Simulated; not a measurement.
# Photoemission of C(111) with F

What would XPS and angle-resolved spectra of C(111) with F look like?

Method: DFT, PBE, plane-wave PAW, default files, scalar-relativistic.

This is a report of a sequence of runs, with most program output left out.

**1. Starting point**

The cell holds 32 atoms: 4 F, 24 C and 4 H. Its edges and angles: a = 5.044 Å, b = 5.044 Å, c = 21.024 Å, α = 90.0°, β = 90.0°, γ = 60.0°. It derives from C. How the cell was made: terminated face; group: F; share of top atoms: 1; rest: H; oxygen in back bonds: 0; lower face: H. Regions: ad, 4 atoms (4 F); L1, 4 atoms (4 C); L2, 4 atoms (4 C); L3, 4 atoms (4 C); mid, 4 atoms (4 C); rest, 12 atoms (8 C and 4 H). Vacuum lies along c.

**2. Relaxation**

Levels and vacuum steps follow bond lengths, so the atoms are relaxed first. 12 atoms are held to stand for the bulk. A dipole correction cancels the field between unlike faces.

Input file input.yaml:

```yaml
crystal:
  lattice:
    - [5.044499777, 0.0, 0.0]
    - [2.5222498885, 4.3686649563, 0.0]
    - [0.0, 0.0, 21.0236689229]
  atoms:
    - { symbol: F, position: [0.0, 0.0, 0.667041941] }
    - { symbol: F, position: [0.5, 0.0, 0.667041941] }
    - { symbol: F, position: [0.0, 0.5, 0.667041941] }
    - { symbol: F, position: [0.5, 0.5, 0.667041941] }
    - { symbol: C, position: [0.0, 0.0, 0.606158182] }
    - { symbol: C, position: [0.5, 0.0, 0.606158182] }
    - { symbol: C, position: [0.0, 0.5, 0.606158182] }
    - { symbol: C, position: [0.5, 0.5, 0.606158182] }
[... 20 atom lines left out ...]
    - { symbol: H, position: [0.0, 0.0, 0.332958059] }
    - { symbol: H, position: [0.5, 0.0, 0.332958059] }
    - { symbol: H, position: [0.0, 0.5, 0.332958059] }
    - { symbol: H, position: [0.5, 0.5, 0.332958059] }
kpoints:
  mp_grid: { grid: [6, 6, 1] }
scf:
  occupations: { method: fermi_dirac, width: 0.02 }
  n_extra_bands: 23
hamiltonian:
  xc: pbe
  pseudopotentials: { kind: paw }
output:
  forces: true
  write_potential: true
  volumetric_format: []
efield:
  axis: 3
  dipole_correction: true
relax:
  f_tol: 0.03
  max_steps: 70
  constraints: [{ sites: [20, 21, 22, 23, 24, 25, 26, 27, 28, 29, 30, 31] }]
```

Launch:

```sh
$ dft run input.yaml --threads 4 --pin off --max-ram 11264MiB --backend cpu --events-out ev --progress --plain --runs-dir out
```

It took 35 s on 4 threads of Arm Neoverse V1, shared host; peak memory 1.1 GiB; 2.3 min of CPU time.

Relaxation path:

| step | energy less that of the first step (eV) | largest force component (eV/Å) |
| --- | --- | --- |
| 1 | 0.0000 | 4.4901 |
| 2 | -0.5926 | 1.8417 |
| 3 | -0.7147 | 0.4521 |
| 4 | -0.6998 | 0.6604 |
| 5 | -0.7230 | 0.0124 |

Relaxation step 4 was tried and not accepted.

Forces are held to the 24 operations that the run works with; a distortion that breaks them can't arise in this run.

The atoms that moved most (Å):

| atom | dx | dy | dz | length |
| --- | --- | --- | --- | --- |
| F1 | 0.000 | 0.000 | 0.089 | 0.089 |
| F2 | 0.000 | 0.000 | 0.089 | 0.089 |
| F3 | 0.000 | 0.000 | 0.089 | 0.089 |
| F4 | 0.000 | 0.000 | 0.089 | 0.089 |
| C12 | 0.000 | 0.000 | 0.009 | 0.009 |
| C11 | 0.000 | 0.000 | 0.009 | 0.009 |
| C10 | 0.000 | 0.000 | 0.009 | 0.009 |
| C9 | 0.000 | 0.000 | 0.009 | 0.009 |

Numbers from this step:

* free energy: -9313.5826 eV
* Fermi energy: 2.086 eV
* symmetry operations: 24
* gap on the k-mesh: 2.461 eV
* ionisation potential, upper face: 7.901 eV
* upper vacuum level less the lowest empty level (Kohn–Sham affinity): 5.440 eV
* ionisation potential, lower face: 3.264 eV

The relaxation ends 23 meV an atom lower, with a largest force component of 0.012 eV/Å on the free atoms.

**3. Layer-resolved bands, DOS and potential**

This is the main run. States are solved along the surface zone's path and weighed by where they lie along the normal, since photoemission sees the top layers. The cell holds 4 small cells, so the bands are unfolded.

Input file input.yaml:

```yaml
crystal:
  lattice:
    - [5.044499777, 0.0, 0.0]
    - [2.5222498885, 4.3686649563, 0.0]
    - [0.0, 0.0, 21.0236689229]
  atoms:
    - { symbol: F, position: [0.0, 0.0, 0.6712820591] }
    - { symbol: F, position: [0.5, 0.0, 0.6712820591] }
    - { symbol: F, position: [0.0, 0.5, 0.6712820591] }
    - { symbol: F, position: [0.5, 0.5, 0.6712820591] }
    - { symbol: C, position: [0.0, 0.0, 0.6061367774] }
    - { symbol: C, position: [0.5, 0.0, 0.6061367774] }
    - { symbol: C, position: [0.0, 0.5, 0.6061367774] }
    - { symbol: C, position: [0.5, 0.5, 0.6061367774] }
[... 20 atom lines left out ...]
    - { symbol: H, position: [0.0, 0.0, 0.332958059] }
    - { symbol: H, position: [0.5, 0.0, 0.332958059] }
    - { symbol: H, position: [0.0, 0.5, 0.332958059] }
    - { symbol: H, position: [0.5, 0.5, 0.332958059] }
kpoints:
  mp_grid: { grid: [6, 6, 1] }
scf:
  occupations: { method: fermi_dirac, width: 0.02 }
  n_extra_bands: 23
hamiltonian:
  xc: pbe
  pseudopotentials: { kind: paw }
output:
  forces: true
  write_potential: true
  volumetric_format: []
  dos:
    projected:
      site_lists:
        adsorbate: [0, 1, 2, 3]
        layer_1: [4, 5, 6, 7]
        layer_2: [8, 9, 10, 11]
        layer_3: [12, 13, 14, 15]
        middle: [16, 17, 18, 19]
        other_layers: [20, 21, 22, 23, 24, 25, 26, 27, 28, 29, 30, 31]
    de: 0.05
    e_range: [-30, 12]
    method: { smearing: { sigma: 0.12, scheme: gaussian } }
  eigenstates:
    kpoints:
      - [0.33333333, -0.33333333, 0.0]
      - [0.25, -0.375, 0.0]
      - [0.16666667, -0.41666667, 0.0]
      - [0.08333333, -0.45833333, 0.0]
      - [0.0, 0.5, 0.0]
      - [-0.08333333, 0.45833333, 0.0]
      # [... 29 more points ...]
      - [0.25, 0.5, 0.0]
      - [0.29166667, -0.41666667, 0.0]
    e_range: [-8.0, 6.0]
    unfold:
      supercell_matrix: [[2, 0, 0], [0, 2, 0], [0, 0, 1]]
      layers:
        axis: 3
        edges: [0.142696, 0.438967, 0.439067, 0.561266, 0.561366, 0.861542]
efield:
  axis: 3
  dipole_correction: true
```

The job ended after 90 s (4 threads; peak memory 1.8 GiB).

This step gave:

- Fermi energy: 2.077 eV
- gap on the k-mesh: 2.462 eV
- zero of energy: valence-band maximum
- share of occupied states in no projected shell: 0.0039 of the occupied states in the window
- upper vacuum level less the lowest empty level (Kohn–Sham affinity): 5.439 eV

A(k,E), total over k along the path and E. Zero: valence-band maximum.

Ten even steps from '0' (0.01 eV⁻¹) to '9' (3.50 eV⁻¹), each cell a mean:
```
012310263112222102333554343200
000021014443333444123225510000
000002101321211332223432000000
000000310023433100230000000000
000000032000000003200000000000
000000002300000230000000000000
000000000033333200000000000000
000000000000000000000000000000
000000000000000000000000000000
000000000000000000000000000000
000000000002531000000000000000
000000000156356310000000000000
000000002545774333100000000000
000000244554125641333211000000
000023256456985466201123331000
113312543677348644652000013321
431245225454653553336655431124
333531154555236654443234433433
013100545530001346344444464200
331026564300000234632444314343
655456425333333343456422321346
433443155111111133211467665344
```
Columns: k along the path (Å⁻¹) from 0 to 3.93; rows upwards: E (eV) from -6.46 to 6.32.

A(k,E), top over k along the path and E. Zero: valence-band maximum.

Ten even steps from '_' (0.00 eV⁻¹) to '@' (2.14 eV⁻¹), each cell a mean:
```
____________..--::__________________......::::::......______
________________..------::::----::........____..::__________
________________________....______..............____________
____________________________________________________________
____________________________________________________________
____________________________________________________________
____________________________________________________________
____________________________________________________________
____________________________________________________________
____________________________________________________________
______________________::++==..______________________________
__________________..++**--++**==..__________________________
________________--**==::--------====::______________________
____________--++++==::..__..::==--..==++++--::..____________
______..--==--====::....::::....--==::__..::====++++..______
..::====::::++--..::::::....::....::----..________..==++::..
++==::::++++::......::++@@##::....::::..::------::::....==++
++++++==::..__..::==####--++%%**--..----::..........--++++++
____..______..::======______::--====::::------------::..____
__..____..::--++::--__________::::::==--..::----::........__
::::::::::::==..----::::::::::::--::::==++--::..::..__....::
--::::::::::..--==..__......__..--::..__..--++++++++--..::--
```
Columns: k along the path (Å⁻¹) from 0 to 3.93; rows upwards: E (eV) from -6.46 to 6.32.

A(k,E), middle over k along the path and E. Zero: valence-band maximum.

Values in eV⁻¹, 12 rows by 16 columns, each cell a mean:
```
0.05 0.18 0.09 0.15 0.30 0.29 0.30 0.30 0.25 0.13 0.21 0.31 0.47 0.50 0.21 0.04
0.01 0.01 0.02 0.03 0.03 0.07 0.15 0.12 0.12 0.28 0.32 0.39 0.35 0.04 0.01 0.01
0.00 0.00 0.00 0.01 0.03 0.01 0.02 0.02 0.02 0.05 0.03 0.02 0.01 0.01 0.00 0.00
0.00 0.00 0.00 0.00 0.01 0.04 0.04 0.04 0.03 0.01 0.01 0.01 0.01 0.00 0.00 0.00
0.00 0.00 0.00 0.00 0.01 0.01 0.02 0.01 0.01 0.01 0.00 0.00 0.00 0.00 0.00 0.00
0.00 0.00 0.00 0.00 0.01 0.04 0.24 0.13 0.02 0.01 0.01 0.00 0.00 0.00 0.00 0.00
0.00 0.00 0.01 0.01 0.08 0.35 0.44 0.43 0.23 0.08 0.01 0.01 0.01 0.00 0.00 0.00
0.01 0.01 0.06 0.15 0.39 0.42 0.57 0.44 0.42 0.22 0.11 0.08 0.07 0.04 0.01 0.01
0.12 0.13 0.19 0.38 0.45 0.94 0.95 1.09 0.76 0.53 0.54 0.25 0.11 0.08 0.10 0.12
0.10 0.23 0.29 0.28 0.58 0.47 0.11 0.22 0.57 0.47 0.33 0.50 0.59 0.48 0.18 0.10
0.27 0.22 0.31 0.65 0.49 0.14 0.02 0.04 0.26 0.54 0.41 0.30 0.33 0.33 0.46 0.29
0.66 0.49 0.54 0.29 0.49 0.20 0.20 0.20 0.31 0.29 0.40 0.47 0.45 0.31 0.32 0.65
```
Columns: k along the path (Å⁻¹) from 0 to 3.93; rows upwards: E (eV) from -6.46 to 6.32.

A(k,E), bottom over k along the path and E. Zero: valence-band maximum.

Ten even steps from '_' (0.00 eV⁻¹) to '@' (1.47 eV⁻¹), each cell a mean:
```
__..--++--__..--..__..::::::::____..----==##**==::====--____
______..++--__..--..............::--..::++::::====..________
__________++::__..--..______..--::....----::::..____________
____________**::____::------::..____++++..__________________
______________##==______________..##==______________________
________________++##..______..==##..________________________
__________________..##########==____________________________
________________________....________________________________
____________________________________________________________
____________________________________________________________
________________________....________________________________
____________________..::......______________________________
__________________..::**@@%%--..____________________________
________________..--**++..::**++::__________________________
______________::====++++##**==++++==..______________________
____________::::--**++++::--**++----++==..__________________
________..::..::++----______..====::::--++++----::..________
______::::__..++----__________::==----::::::--====..________
__..--..____**::--::__________....--::------------++==::____
++++..__::**====--..____________::--::..::--====::..--==++++
**++==--++++::::--::::::::::::::::----::::......::::__--==**
....::--++....==::..____....____..::::....::--====**++--::..
```
Columns: k along the path (Å⁻¹) from 0 to 3.93; rows upwards: E (eV) from -6.46 to 6.32.

Peaks of A(k,E) at the labelled points: for each region the eleven nearest the zero at most, each over 6 % of that point's highest, less those above the energy where the solved bands run out; weight and spread sum the levels within three half widths or 0.3 eV, so near peaks share levels. Peaks of the spectral function, the first 40 of 84 rows:

| point | weight on | E (eV) | A (1/eV) | weight near the peak | rms spread of levels (eV) |
| --- | --- | --- | --- | --- | --- |
| K | total | -5.94 | 3.498 | 1 | 0 |
| K | total | -5.54 | 3.866 | 2 | 0.123 |
| K | total | -5.3 | 3.756 | 2 | 0.123 |
| K | total | -3.72 | 3.289 | 1 | 0 |
| K | total | -3.14 | 3.271 | 1 | 0 |
| K | top | -5.96 | 1.476 | 0.434 | - |
| K | top | -5.54 | 0.567 | 0.21 | 0.119 |
| K | top | -5.3 | 0.378 | 0.21 | 0.119 |
| K | top | -3.72 | 2.913 | 0.894 | 0 |
| K | top | -3.14 | 2.712 | 0.831 | 0 |
| K | middle | -5.94 | 1.557 | 0.46 | 0 |
| K | middle | -5.54 | 1.691 | 0.626 | 0.103 |
| K | middle | -3.72 | 0.251 | 0.072 | 0 |
| K | middle | -3.14 | 0.513 | 0.158 | 0 |
| K | bottom | -5.94 | 0.471 | 0.105 | 0 |
| K | bottom | -5.54 | 1.605 | 1.163 | 0.115 |
| K | bottom | -5.3 | 2.664 | 1.163 | 0.115 |
| Γ | total | -5.88 | 3.199 | 1 | 0 |
| Γ | total | -3.48 | 6.453 | 2 | 0 |
| Γ | total | -2.38 | 4.618 | 3 | 0.095 |
| Γ | total | -2.2 | 7.082 | 3 | 0.095 |
| Γ | total | -1 | 6.486 | 2 | 0 |
| Γ | total | 0 | 6.462 | 2 | 0 |
| Γ | total | 2.46 | 3.22 | 1 | 0 |
| Γ | total | 4.28 | 3.252 | 1 | 0 |
| Γ | total | 5.24 | 3.275 | 1 | 0 |
| Γ | top | -5.88 | 1.447 | 0.452 | 0 |
| Γ | top | -3.48 | 6.101 | 1.911 | 0 |
| Γ | top | -2.38 | 0.935 | 0.419 | 0.1 |
| Γ | top | -2.2 | 0.793 | 0.419 | 0.1 |
| Γ | top | -1 | 1.799 | 0.549 | 0 |
| Γ | top | 0 | 3.998 | 1.248 | 0 |
| Γ | top | 5.24 | 1.737 | 0.543 | 0 |
| Γ | middle | -5.88 | 0.76 | 0.238 | 0 |
| Γ | middle | -3.48 | 0.309 | 0.085 | 0 |
| Γ | middle | -2.2 | 4.048 | 1.586 | 0.087 |
| Γ | middle | -1 | 1.164 | 0.351 | 0 |
| Γ | middle | 0 | 1.664 | 0.516 | 0 |
| Γ | middle | 5.24 | 0.73 | 0.222 | 0 |
| Γ | bottom | -5.88 | 0.991 | 0.311 | 0 |

The DOS has structure finer than the step of the table below, so its rows give means over 2 eV, whole bins alone (the curve runs from -27.1 to 7.66 eV). Peaks (eV: height): total -6.1: 16.1, -5.5: 18.8, -3.7: 15.9, 7.1: 19.8; C 2p -6.5: 10.5, -6.1: 11.0, -5.5: 13.9, 7.0: 9.86; F 2p -3.7: 7.21, -3.1: 4.08, -2.5: 5.00, -2.1: 4.74; C 2s -14.7: 4.83, -13.8: 3.73, -11.2: 3.38, -10.3: 4.24; H 1s 4.5: 1.21, 5.4: 0.950, 6.0: 0.866, 7.1: 1.07.

Table of DOS by E, zero at the valence-band maximum; means over each step; values in states/eV/cell:

| E (eV) | total | C 2p | F 2p | C 2s | H 1s | F 2s |
| --- | --- | --- | --- | --- | --- | --- |
| -26 | 0.605 | 0.0834 | 0.0174 | 0.0850 | 6.1e-6 | 0.417 |
| -24 | 3.39 | 0.391 | 0.0969 | 0.301 | 0 | 2.60 |
| -22 | 2.5e-4 | 3.1e-5 | 0 | 2.1e-4 | 5.5e-6 | 0 |
| -20 | 1.04 | 0.279 | 6.9e-4 | 0.727 | 0.0143 | 0.0108 |
| -18 | 2.53 | 0.927 | 0.00664 | 1.48 | 0.0431 | 0.0480 |
| -16 | 3.68 | 1.37 | 0.0277 | 2.11 | 0.0604 | 0.0879 |
| -14 | 3.89 | 1.61 | 0.0500 | 2.05 | 0.0814 | 0.0785 |
| -12 | 4.78 | 2.85 | 0.149 | 1.54 | 0.115 | 0.0854 |
| -10 | 4.34 | 2.64 | 0.257 | 1.18 | 0.149 | 0.0752 |
| -8 | 8.27 | 5.51 | 1.41 | 0.815 | 0.281 | 0.196 |
| -6 | 12.2 | 8.68 | 2.23 | 0.623 | 0.488 | 0.0861 |
| -4 | 11.3 | 7.22 | 3.31 | 0.345 | 0.332 | 0.0111 |
| -2 | 7.29 | 4.00 | 2.97 | 0.146 | 0.140 | 0.00198 |
| 0 | 0.759 | 0.542 | 0.205 | 0.00770 | 2.2e-4 | 3.9e-5 |
| 2 | 0.313 | 0.0396 | 7.3e-4 | 0.0133 | 0.0670 | 2.5e-4 |
| 4 | 1.92 | 0.342 | 0.0107 | 0.211 | 0.356 | 0.00247 |
| 6 | 8.78 | 3.99 | 0.317 | 1.40 | 0.412 | 0.0881 |

Simulated valence spectra by photon energy, shown to 13 eV, since a deeper line would dwarf them at some energies; the 100 % can be that line's tail at the edge; this run's widths, added to any smearing of the DOS itself: Gaussian 0.6 eV, Lorentzian 0.05 eV plus 0.08 an eV of depth. The intensity by binding energy, zero at the valence-band maximum; values in % of the maximum within 13 eV:

| binding energy (eV) | 21.2 eV | 100 eV | 1486.7 eV | 5414.7 eV |
| --- | --- | --- | --- | --- |
| -1.0 | 1.65 | 1.50 | 2.58 | 2.34 |
| -0.5 | 2.77 | 2.31 | 3.26 | 2.69 |
| 0.0 | 9.18 | 6.43 | 6.26 | 3.87 |
| 0.5 | 20.2 | 15.3 | 12.8 | 6.63 |
| 1.0 | 32.6 | 28.5 | 22.5 | 10.5 |
| 1.5 | 58.3 | 59.3 | 44.4 | 19.0 |
| 2.0 | 84.4 | 90.7 | 67.7 | 28.6 |
| 2.5 | 86.3 | 88.3 | 69.2 | 31.5 |
| 3.0 | 84.7 | 84.4 | 68.6 | 33.0 |
| 3.5 | 98.6 | 98.5 | 80.2 | 38.8 |
| 4.0 | 91.3 | 86.3 | 73.3 | 37.8 |
| 4.5 | 76.7 | 61.5 | 59.3 | 35.5 |
| 5.0 | 76.4 | 51.3 | 56.5 | 38.4 |
| 5.5 | 87.0 | 56.5 | 66.1 | 47.7 |
| 6.0 | 88.6 | 60.0 | 75.6 | 58.0 |
| 6.5 | 84.2 | 57.0 | 84.5 | 71.4 |
| 7.0 | 71.8 | 49.7 | 84.8 | 76.5 |
| 7.5 | 62.1 | 43.4 | 87.6 | 84.3 |
| 8.0 | 61.3 | 43.8 | 99.5 | 99.1 |
| 8.5 | 50.8 | 35.1 | 86.7 | 88.1 |
| 9.0 | 35.3 | 21.3 | 59.8 | 62.8 |
| 9.5 | 26.2 | 14.7 | 52.4 | 57.8 |
| 10.0 | 23.9 | 13.3 | 60.2 | 69.0 |
| 10.5 | 24.2 | 14.1 | 74.5 | 87.0 |
| 11.0 | 18.1 | 13.3 | 77.6 | 91.2 |
| 11.5 | - | 11.8 | 74.0 | 87.4 |
| 12.0 | - | 9.37 | 63.2 | 75.2 |
| 12.5 | - | 7.51 | 56.8 | 68.7 |

Maxima picked by a test of local sharpness, so broad peaks and shoulders can be missing; peaks within 0.45 eV of a curve's cut are left out. Valence peaks, by row:

| photon energy (eV) | binding energy (eV) | height (% of the maximum within 13 eV) | main shell | its share (%) |
| --- | --- | --- | --- | --- |
| 21.2 | 10.36 | 24.66 | C 2p | 73.37 |
| 21.2 | 5.762 | 89.37 | C 2p | 62.77 |
| 21.2 | 3.662 | 100 | F 2p | 57.15 |
| 21.2 | 2.312 | 88.09 | F 2p | 60.03 |
| 100 | 24.51 | 32.09 | F 2s | 90.64 |
| 100 | 10.51 | 14.09 | F 2p | 56.46 |
| 100 | 7.912 | 44.01 | F 2p | 81.27 |
| 100 | 5.962 | 60.05 | F 2p | 88.26 |
| 100 | 3.612 | 100 | F 2p | 95.85 |
| 100 | 2.162 | 93 | F 2p | 96.41 |
| 1487 | 24.51 | 399.3 | F 2s | 97.21 |
| 1487 | 15.06 | 79.49 | C 2s | 68.29 |
| 1487 | 11.01 | 77.59 | C 2s | 55.6 |
| 1487 | 8.062 | 100 | F 2s | 48.81 |
| 1487 | 6.762 | 86.57 | F 2s | 39.05 |
| 1487 | 3.662 | 81.45 | F 2p | 76.87 |
| 1487 | 2.262 | 70.76 | F 2p | 82.43 |
| 5415 | 24.51 | 487.3 | F 2s | 97.68 |
| 5415 | 15.06 | 98.63 | C 2s | 70.32 |
| 5415 | 11.06 | 91.26 | C 2s | 60.27 |
| 5415 | 8.112 | 100 | F 2s | 59.81 |
| 5415 | 3.712 | 39.63 | F 2p | 50.05 |

(Part 1 of 2 ends here.)

[Logs are printed without paths, hosts, clocks, repeated set-up lines and the standing remarks that a program may print on its own settings, such as how far it seeks lower states.]

[Hosts, paths, dates, database ids (printed as entryN), source tags and the programs' standing remarks are cut or masked in the printed files.]

[Maps of the electrostatic potential energy from the program leave out the sawtooth potential of an applied field or a dipole correction, so their vacuum need not be flat; work functions include it.]
